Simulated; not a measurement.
# Electron–phonon scattering in CuSiW in the AlB2 type

The plan: relax CuSiW in the AlB2 type, check its phonons, and, if the lattice is stable, compute its Eliashberg function and ρ(T).

Calculated with an electronic-structure code; DFT PBEsol, scalar-relativistic, plane waves, PAW; PAW set soft_1.

The structure was built from a prototype and need not be the compound's stable phase.

## Step 1: The structure

The structure is hexagonal, space group P-6m2 (No. 187). The conventional cell has a = 3.739 Å, b = 3.739 Å, c = 3.926 Å, α = 90.00°, β = 90.00°, γ = 120.00°. Nearest to W lie 6 Cu at 2.92 Å and 6 Si at 2.92 Å. Si has 3 Cu at 2.16 Å and 6 W at 2.92 Å nearest. Nearest to Cu lie 3 Si at 2.16 Å and 6 W at 2.92 Å. Farther neighbours are not listed.

## Step 2: Quick single point

One cheap point first: pressure, gap and cost.

input.yaml reads:

```yaml
crystal:
  lattice:
    - [3.73918, 0.0, 0.0]
    - [-1.86959, 3.23822, 0.0]
    - [0.0, 0.0, 3.92613]
  atoms:
    - { symbol: W, position: [0.0, 0.0, 0.0] }
    - { symbol: Si, position: [0.33333333, 0.66666667, 0.5] }
    - { symbol: Cu, position: [0.66666667, 0.33333333, 0.5] }
kpoints:
  mp_grid: { grid: [6, 6, 6] }
hamiltonian:
  xc: pbesol
  pseudopotentials: { kind: paw, paw: { folder: soft_1 }, xc_functional: pbe }
scf:
  occupations: { method: gaussian, width: 0.1 }
output:
  forces: true
  stress: true
  eigenvalues: true
```

Started as:

```bash
dft run input.yaml --threads 4 --pin off --max-ram 12288MiB --backend cpu --events-out ev --progress --plain --runs-dir out
```

Numbers of over 12 decimals in the logs are rounded to 6 here.

What it wrote:

```text
[the first part of the log is left out]
Entropy (-TS):   -0.013448 eV (-4.483 meV/atom)
Fermi energy:    14.590259 eV
--- Per-component energies (eV) ---
  E_band       = -590.787410
  E_kinetic    = 719.675626
  E_local      = -6456.355191  (includes V_loc(G=0)·N_el)
  E_nonlocal   = 883.375784
  E_hartree    = 2761.152386
  E_xc         = -388.285337
  E_vxc        = -365.207408  (∫ρ·V_xc dr)
  E_paw        = -10721.396717  (= ΣΔE_a)
  E_vpaw       = -894.581937  (= ΣTr[D̂ρ^β])
  E_aug_tail   = 0.001255  (compensation charges beyond the density's cutoff)
  E_ewald      = -4264.544207
  E_core_change = 0.459621  (= ΣΔE_core)
  E_smearing   = -0.013448  (= −TS)
  E_closure    = 0.000000  (closes the sum)
  Σ components = -17465.930227   (vs F -17465.930227, Δ=0.00e0)
--- Forces (eV/Å), atoms counted from 1 ---
  atom   1  W     -0.00000000    -0.00000000    -0.00000000
  atom   2  Si     0.00000000    -0.00000000    -0.00000000
  atom   3  Cu     0.00000000     0.00000000    -0.00000000
  max |Σ_I F_I| component: 5.55e-17 eV/Å
--- Stress (GPa, compression-positive) ---
      -11.835780       0.000000       0.000000
        0.000000     -11.835780       0.000000
        0.000000       0.000000     -37.289049
  P = ⅓ Tr σ = -20.3202 GPa (-203.202 kbar)
--- Band table (eV; the first three rows and the last of 28) ---
  k-point 0: bands = ["-99.2532", "-60.2298", "-56.8777", "-56.8777", "-56.5384", "-24.3686", "-24.3003", "-24.3003", "2.9322", "9.0989", "9.0989", "9.5288", "10.3209", "10.3209", "12.6780", "12.8203", "12.8203", "13.0129", "14.5423", "14.5423", "17.5945", "18.5656", "18.5656"]
  k-point 1: bands = ["-99.2532", "-60.2298", "-56.8777", "-56.8777", "-56.5384", "-24.3738", "-24.3000", "-24.3000", "3.1856", "9.0630", "9.0630", "9.3089", "10.2813", "10.2813", "11.6129", "12.9837", "12.9837", "13.5347", "14.3521", "14.3521", "18.1611", "18.1611", "18.4436"]
  k-point 2: bands = ["-99.2532", "-60.2297", "-56.8777", "-56.8777", "-56.5384", "-24.3842", "-24.2992", "-24.2992", "3.8314", "8.3663", "9.0025", "9.0025", "10.1769", "10.1769", "10.8909", "13.4226", "13.4226", "14.0707", "14.0707", "14.1456", "17.1754", "17.1754", "19.3092"]
  k-point 27: bands = ["-99.2532", "-60.2282", "-56.8782", "-56.8781", "-56.5385", "-24.3811", "-24.3315", "-24.3304", "6.0434", "8.3880", "9.4152", "9.6544", "9.8138", "10.4608", "10.6830", "10.7480", "11.9086", "12.3791", "15.1054", "15.4998", "16.5465", "16.9758", "17.2765"]
```

The job ended after 0.95 s (4 threads of Intel Xeon Platinum 8375C at 2.90GHz (Ice Lake), shared host; peak memory 0.45 GiB).

Numbers from this step:

```
pressure          : -20.32 GPa
volume per atom   : 15.85 Å³/atom
metallic on mesh  : yes
gap on the k-mesh : 0 eV
```

The start is at -20 GPa on this mesh and has no gap.

## Step 3: Rough relaxation

Large forces or a large pressure at the start call for a first relaxation with loose thresholds.

Changes to input.yaml since step 2:

```diff
@@ -20 +20,6 @@
   eigenvalues: true
+relax:
+  adjacent_minimum: "off"
+  f_tol: 0.05
+  max_steps: 80
+  cell: { stress_tol: 0.5 }
```

What it wrote:

```text
[...]
Crystal: 3 atoms, lattice volume = 47.539 Å³
Basis set: ecut = 420 eV, 925 PW (Γ), exchange–correlation on 50×50×54 points (8 copies of the dense FFT grid, shifted against one another)
Bands: 23, of which v1, the nominal top of the filled ones, is band 19 counted from 1 (18 counted from 0)
Symmetry: 12 space group operations
[...]
k-points: 28 of 216 (time reversal used)
[...]
SCF iter   1: F=—  HF=-17467.665086 eV  |F-HF|=—  |Δ(HF+E_count)|=         —  Δρ=1.33e-1  dr2=8.07e0  ethr=3.10e-3  ⟨swp⟩=5.6  Hψ=2800  notcnv=0
[...]
SCF iter  10: F=-17465.930227 eV  HF=-17465.930227 eV  |F-HF|=2.75e-9  |Δ(HF+E_count)|=   2.73e-8  Δρ=2.56e-6  dr2=4.59e-9  ethr=2.48e-10  ⟨swp⟩=2.4  Hψ=2165  notcnv=0
SCF 1 converged in 10 iterations: F = -17465.930227 eV  dr2 = 4.59e-9
[...]
relax step   1: F+E_penalty+E_count = -17465.93022708 eV  Δ(F+E_penalty+E_count) = +0.000e0 eV  max|allowed force component| = 8.635e-17 eV/Å  Δτ_max = 0.0000 Å  P = -20.320 GPa  Ω = 47.539 Å³  (10 SCF iters, dr2 threshold 1.00e-7 eV, accepted)
Crystal: 3 atoms, lattice volume = 44.394 Å³
Basis set: ecut = 420 eV, 889 PW (Γ), exchange–correlation on 50×50×54 points (8 copies of the dense FFT grid, shifted against one another)
[...]
iter 1 solved again at ethr=2.58e-4 eV; its pass at ethr=3.10e-3 eV (dr2=9.53e-2 eV) is discarded
[...]
SCF iter   7: F=-17466.474289 eV  HF=-17466.474289 eV  |F-HF|=1.90e-8  |Δ(HF+E_count)|=   2.29e-7  Δρ=8.69e-6  dr2=4.12e-8  ethr=8.11e-10  ⟨swp⟩=5.0  Hψ=2583  notcnv=0
SCF 2 converged in 7 iterations: F = -17466.474289 eV  dr2 = 4.12e-8
relax step   2: F+E_penalty+E_count = -17466.47428891 eV  Δ(F+E_penalty+E_count) = -5.441e-1 eV  max|allowed force component| = 1.912e-16 eV/Å  Δτ_max = 0.0000 Å  P = -13.336 GPa  Ω = 44.394 Å³  energy of the carried Pulay correction = +8.888e-4 eV  (7 SCF iters, dr2 threshold 3.00e-7 eV, accepted)
Crystal: 3 atoms, lattice volume = 41.956 Å³
Basis set: ecut = 420 eV, 827 PW (Γ), exchange–correlation on 50×50×54 points (8 copies of the dense FFT grid, shifted against one another)
[...]
SCF iter   7: F=-17466.858537 eV  HF=-17466.858537 eV  |F-HF|=9.07e-8  |Δ(HF+E_count)|=   1.44e-7  Δρ=2.45e-5  dr2=1.68e-7  ethr=8.11e-10  ⟨swp⟩=5.4  Hψ=2811  notcnv=0
SCF 3 converged in 7 iterations: F = -17466.858537 eV  dr2 = 1.68e-7
relax step   3: F+E_penalty+E_count = -17466.85853690 eV  Δ(F+E_penalty+E_count) = -3.842e-1 eV  max|allowed force component| = 1.326e-16 eV/Å  Δτ_max = 0.0000 Å  P = -5.902 GPa  Ω = 41.956 Å³  energy of the carried Pulay correction = +1.613e-3 eV  (7 SCF iters, dr2 threshold 3.00e-7 eV, accepted)
[... from here on, the SCF cycles and remarks between the steps are left out ...]
relax step   4: F+E_penalty+E_count = -17467.11974143 eV  Δ(F+E_penalty+E_count) = -2.612e-1 eV  max|allowed force component| = 3.392e-17 eV/Å  Δτ_max = 0.0000 Å  P = +0.137 GPa  Ω = 40.256 Å³  energy of the carried Pulay correction = +2.130e-3 eV  (6 SCF iters, dr2 threshold 3.00e-7 eV, accepted)
relax step   5: F+E_penalty+E_count = -17467.30778627 eV  Δ(F+E_penalty+E_count) = -1.880e-1 eV  max|allowed force component| = 3.701e-17 eV/Å  Δτ_max = 0.0000 Å  P = +2.210 GPa  Ω = 39.409 Å³  energy of the carried Pulay correction = +2.372e-3 eV  (6 SCF iters, dr2 threshold 3.00e-7 eV, accepted)
relax step   6: F+E_penalty+E_count = -17467.43475825 eV  Δ(F+E_penalty+E_count) = -1.270e-1 eV  max|allowed force component| = 9.021e-17 eV/Å  Δτ_max = 0.0000 Å  P = +2.039 GPa  Ω = 39.037 Å³  energy of the carried Pulay correction = +2.452e-3 eV  (6 SCF iters, dr2 threshold 3.00e-7 eV, accepted)
relax step   7: F+E_penalty+E_count = -17467.68068420 eV  Δ(F+E_penalty+E_count) = -2.459e-1 eV  max|allowed force component| = 1.696e-17 eV/Å  Δτ_max = 0.0000 Å  P = +2.559 GPa  Ω = 38.590 Å³  energy of the carried Pulay correction = +2.560e-3 eV  (6 SCF iters, dr2 threshold 3.00e-7 eV, accepted)
relax step   8: F+E_penalty+E_count = -17467.70694031 eV  Δ(F+E_penalty+E_count) = -2.626e-2 eV  max|allowed force component| = 8.597e-17 eV/Å  Δτ_max = 0.0000 Å  P = +7.342 GPa  Ω = 37.910 Å³  energy of the carried Pulay correction = +2.752e-3 eV  (6 SCF iters, dr2 threshold 3.00e-7 eV, accepted)
relax step   9: F+E_penalty+E_count = -17467.74291512 eV  Δ(F+E_penalty+E_count) = -3.597e-2 eV  max|allowed force component| = 7.324e-17 eV/Å  Δτ_max = 0.0000 Å  P = -4.881 GPa  Ω = 39.777 Å³  energy of the carried Pulay correction = +2.125e-3 eV  (6 SCF iters, dr2 threshold 3.00e-7 eV, accepted)
relax step  10: F+E_penalty+E_count = -17467.75631211 eV  Δ(F+E_penalty+E_count) = -1.340e-2 eV  max|allowed force component| = 1.025e-16 eV/Å  Δτ_max = 0.0000 Å  P = +0.685 GPa  Ω = 38.831 Å³  energy of the carried Pulay correction = +2.447e-3 eV  (6 SCF iters, dr2 threshold 3.00e-7 eV, accepted)
relax step  11: F+E_penalty+E_count = -17467.75655660 eV  Δ(F+E_penalty+E_count) = -2.445e-4 eV  max|allowed force component| = 1.449e-16 eV/Å  Δτ_max = 0.0000 Å  P = +0.018 GPa  Ω = 38.940 Å³  energy of the carried Pulay correction = +2.409e-3 eV  (6 SCF iters, dr2 threshold 3.00e-7 eV, accepted)
Basis set: ecut = 420 eV, 789 PW (Γ), exchange–correlation on 60×60×36 points (8 copies of the dense FFT grid, shifted against one another)
[...]
SCF iter   6: F=-17467.759090 eV  HF=-17467.759090 eV  |F-HF|=1.13e-10  |Δ(HF+E_count)|=  2.47e-10  Δρ=1.14e-6  dr2=2.60e-11  ethr=1.63e-12  ⟨swp⟩=1.3  Hψ=1944  notcnv=0
SCF 12 converged in 6 iterations: F = -17467.759090 eV  dr2 = 2.60e-11
relax step  12: F+E_penalty+E_count = -17467.75908977 eV  Δ(F+E_penalty+E_count) = -2.533e-3 eV  max|allowed force component| = 1.619e-16 eV/Å  Δτ_max = 0.0000 Å  P = +0.148 GPa  Ω = 38.940 Å³  stress off target by 2.38e-1 GPa  SCF on the basis re-selected at this cell (its energy is not comparable with the rows above)  (6 SCF iters)
basis re-selected at this cell: Δ(F+E_penalty+E_count) = -2.533e-3 eV, ΔP = +0.130 GPa vs the last step (what re-selecting the basis moved, of the pressure what is left beyond the Pulay correction that the steps carried, after the strain that the cell walked since its last selection, with what the two solves' SCF thresholds leave and, on support functions, any second-order correction that the steps lacked; it is no measure of the basis error at this ecutwfc). The dense FFT grid was sized anew with the basis: this SCF ran on 30×30×18 points, the steps before it on 25×25×27, so part of this shift can come from that change (see relax.cell in the input reference). [rest of the remark cut]
SCF converged after 6 iterations
Free energy (F): -17467.759090 eV
[...]
Internal energy: -17467.754188 eV  (E = F + TS)
E sigma→0 (E₀):  -17467.756639 eV
Entropy (-TS):   -0.004902 eV (-1.634 meV/atom)
Fermi energy:    18.315564 eV
[...]
--- Stress (GPa, compression-positive) ---
        0.238272       0.000000       0.000000
       -0.000000       0.238272      -0.000000
        0.000000      -0.000000      -0.032807
  P = ⅓ Tr σ = 0.1479 GPa (1.479 kbar)
--- Band table (eV; the first three rows and the last of 28) ---
  k-point 0: bands = [... 15 lower, 14.9566, 14.9566, 18.8313, 20.7133, 20.7133, 20.7544, 20.7544, 24.6997]
  k-point 1: bands = [... 15 lower, 15.5859, 15.7764, 18.2980, 18.2980, 19.1864, 21.3387, 23.4786, 23.4786]
  k-point 2: bands = [... 15 lower, 16.5381, 16.5381, 17.1330, 17.1330, 20.1611, 21.3498, 21.9566, 21.9566]
  k-point 27: bands = [... 15 lower, 15.9437, 16.2859, 16.3031, 18.8674, 19.9454, 20.4494, 20.9474, 22.2528]
--- Relaxed structure (11 steps of the walk, 11 accepted, 1 SCFs on fresh bases) ---
  F+E_penalty+E_count = -17467.75908977 eV   max|allowed force component| = 1.619e-16 eV/Å   (the final SCF, on the basis selected at the relaxed cell)
  cell:  # Å, volume = 38.9401 Å³
    - [4.097129, 0, 1.53613895684085e-17]
    - [-2.048564, 3.548217, -7.68069478420425e-18]
    - [1.6129434199732006e-17, 0.0, 2.678595]
  atoms:
    - { symbol: W, position: [0, 0, 0] }
    - { symbol: Si, position: [0.333333, 0.666667, 0.500000] }
    - { symbol: Cu, position: [0.666667, 0.333333, 0.500000] }
```

The job ended after 14 s (4 threads; peak memory 0.49 GiB; 48 s of CPU time).

Relaxation path:

```csv
step,energy less that of the first step (eV),largest force component (eV/Å),pressure (GPa),volume (Å³)
1,0.0000,0.0000,-20.32,47.54
2,-0.5441,0.0000,-13.34,44.39
3,-0.9283,0.0000,-5.90,41.96
4,-1.1895,0.0000,0.14,40.26
5,-1.3776,0.0000,2.21,39.41
6,-1.5045,0.0000,2.04,39.04
7,-1.7505,0.0000,2.56,38.59
8,-1.7767,0.0000,7.34,37.91
9,-1.8127,0.0000,-4.88,39.78
10,-1.8261,0.0000,0.69,38.83
11,-1.8263,0.0000,0.02,38.94
12*,-1.8289,0.0000,0.15,38.94
```

Relaxation steps marked * repeat the geometry before them on a plane-wave basis chosen anew for their cell, so energy and pressure can jump there.

Forces are held to the 12 operations that the run works with; a distortion that breaks them can't arise in this run.

```csv
cell as run,before,after,change
a (Å),3.739,4.097,+9.6 %
b (Å),3.739,4.097,+9.6 %
c (Å),3.926,2.679,-31.8 %
volume (Å³/atom),15.85,12.98,-18.1 %
```

The relaxed structure:

```cif
data_structure
_symmetry_space_group_name_H-M 'P 1'
_symmetry_Int_Tables_number 1
_cell_length_a 4.0971
_cell_length_b 4.0971
_cell_length_c 2.6786
_cell_angle_alpha 90.000
_cell_angle_beta 90.000
_cell_angle_gamma 120.000
_cell_volume 38.94
loop_
_atom_site_label
_atom_site_type_symbol
_atom_site_fract_x
_atom_site_fract_y
_atom_site_fract_z
_atom_site_occupancy
W1 W 0.00000 0.00000 0.00000 1
Si2 Si 0.33333 0.66667 0.50000 1
Cu3 Cu 0.66667 0.33333 0.50000 1
```

Numbers from this step:

* pressure: 0.1479 GPa
* volume per atom: 12.98 Å³/atom

The largest force is now zero by symmetry and the largest stress component 0.24 GPa.

## Step 4: Relaxation

Lattice constant and positions set the bands and the force constants, so the cell is relaxed first.

input.yaml, the sections that differ from step 3:

```yaml
crystal:
  lattice:
    - [4.097128538, 0.0, 0.0]
    - [-2.048564269, 3.5482173965, 0.0]
    - [0.0, 0.0, 2.678595496]
  atoms:
    - { symbol: W, position: [0.0, 0.0, 0.0] }
    - { symbol: Si, position: [0.3333333333, 0.6666666667, 0.5] }
    - { symbol: Cu, position: [0.6666666667, 0.3333333333, 0.5] }
kpoints:
  mp_grid: { grid: [9, 9, 12] }
relax:
  adjacent_minimum: "off"
  f_tol: 0.005
  max_steps: 80
  cell: { stress_tol: 0.05 }
# hamiltonian, scf, output: as in step 3
```

What it wrote:

```text
[the first part of the log is left out]
  E_paw        = -10723.523206  (= ΣΔE_a)
  E_vpaw       = -897.984506  (= ΣTr[D̂ρ^β])
  E_aug_tail   = 0.001127  (compensation charges beyond the density's cutoff)
  E_ewald      = -4542.816488
  E_core_change = 0.459621  (= ΣΔE_core)
  E_smearing   = -0.008381  (= −TS)
  E_closure    = -0.000000  (closes the sum)
  Σ components = -17467.739094   (vs F -17467.739094, Δ=0.00e0)
[...]
--- Stress (GPa, compression-positive) ---
        0.004269       0.000000       0.000000
       -0.000000       0.004269       0.000000
        0.000000       0.000000       0.018599
  P = ⅓ Tr σ = 0.0090 GPa (0.090 kbar)
--- Band table (eV; the first three rows and the last of 84) ---
[...]
--- Relaxed structure (4 steps of the walk, 4 accepted, 1 SCFs on fresh bases) ---
[...]
cell:  # Å, volume = 38.9877 Å³
    - [4.103341, 0, 0.0]
    - [-2.051670, 3.553597, 0.0]
    - [0.0, 0.0, 2.673754]
  atoms:
    - { symbol: W, position: [0, 0, 0.0] }
    - { symbol: Si, position: [0.333333, 0.666667, 0.500000] }
    - { symbol: Cu, position: [0.666667, 0.333333, 0.500000] }
```

Run time: 12 s. Hardware: 4 threads; peak memory 0.55 GiB; 44 s of CPU time.

Step by step:

```csv
step,energy less that of the first step (eV),largest force component (eV/Å),pressure (GPa),volume (Å³)
1,0.0000,0.0000,0.27,38.94
2,-0.0002,0.0000,0.13,38.97
3,-0.0003,0.0000,-0.05,39.00
4,-0.0003,0.0000,0.01,38.99
5,-0.0003,0.0000,0.01,38.99
```

The log counts 1 steps on a newly chosen plane-wave basis, not all of them marked here; energy and pressure can jump at such steps.

```csv
"conventional cell, symmetrised",before,after,change
a (Å),4.097,4.103,+0.2 %
b (Å),4.097,4.103,+0.2 %
c (Å),2.679,2.674,-0.2 %
volume (Å³/atom),12.98,13.00,+0.1 %
```

The relaxed structure:

```xyz
3
Lattice="4.1033 0.0000 0.0000 -2.0517 3.5536 0.0000 0.0000 0.0000 2.6738" Properties=species:S:1:pos:R:3 pbc="T T T"
W     0.0000    0.0000    0.0000
Si    0.0000    2.3691    1.3369
Cu    2.0517    1.1845    1.3369
```

This step gave:

```yaml
pressure: 0.009046 GPa
volume_per_atom: 13.00 Å³/atom
```

The largest force is now zero by symmetry and the largest stress component 0.019 GPa.

## Step 5: Tight relaxation

No force is left; the cell is relaxed once more with another smearing and tight thresholds.

input.yaml, the sections that differ from step 4:

```yaml
crystal:
  lattice:
    - [4.1033406803, 0.0, 0.0]
    - [-2.0516703401, 3.5535972695, 0.0]
    - [0.0, 0.0, 2.6737540128]
  atoms:
    - { symbol: W, position: [0.0, 0.0, 0.0] }
    - { symbol: Si, position: [0.3333333333, 0.6666666667, 0.5] }
    - { symbol: Cu, position: [0.6666666667, 0.3333333333, 0.5] }
scf:
  occupations: { method: methfessel_paxton, width: 0.2 }
relax:
  adjacent_minimum: "off"
  f_tol: 0.001
  max_steps: 60
  cell: { stress_tol: 0.01 }
# kpoints, hamiltonian, output: as in step 4
```

What it wrote:

```text
[the first part of the log is left out]
  E_paw        = -10723.538760  (= ΣΔE_a)
  E_vpaw       = -898.014033  (= ΣTr[D̂ρ^β])
  E_aug_tail   = 0.001126  (compensation charges beyond the density's cutoff)
  E_ewald      = -4542.904965
  E_core_change = 0.459621  (= ΣΔE_core)
  E_smearing   = 0.000826  (= −TS)
  E_closure    = -0.000000  (closes the sum)
  Σ components = -17467.734403   (vs F -17467.734403, Δ=0.00e0)
[...]
--- Stress (GPa, compression-positive) ---
        0.005221       0.000000      -0.000000
        0.000000       0.005221      -0.000000
       -0.000000      -0.000000       0.007868
  P = ⅓ Tr σ = 0.0061 GPa (0.061 kbar)
--- Band table (eV; the first three rows and the last of 84) ---
[...]
--- Relaxed structure (2 steps of the walk, 2 accepted, 1 SCFs on fresh bases) ---
[...]
cell:  # Å, volume = 38.9850 Å³
    - [4.103332, -2.8867509080485843e-11, 0.0]
    - [-2.051666, 3.553590, 0.0]
    - [0.0, 0.0, 2.673583]
  atoms:
    - { symbol: W, position: [0, 0, 0.0] }
    - { symbol: Si, position: [0.333333, 0.666667, 0.5] }
    - { symbol: Cu, position: [0.666667, 0.333333, 0.5] }
```

Run time: 6.7 s. Hardware: 4 threads; peak memory 0.54 GiB.

Little changed from the start: no atom moved by 0.005 Å and no cell edge by 0.1 %.

Numbers from this step:

```
pressure : 0.006103 GPa
```

The largest force is now zero by symmetry and the largest stress component 0.0079 GPa, small enough for phonons.

[end of part 1 of 4]

[Logs are printed without paths, hosts, clocks, repeated set-up lines and the standing remarks that a program may print on its own settings, such as how far it seeks lower states.]

[Hosts, paths, dates, database ids (printed as entryN), source tags and the programs' standing remarks are cut or masked in the printed files.]
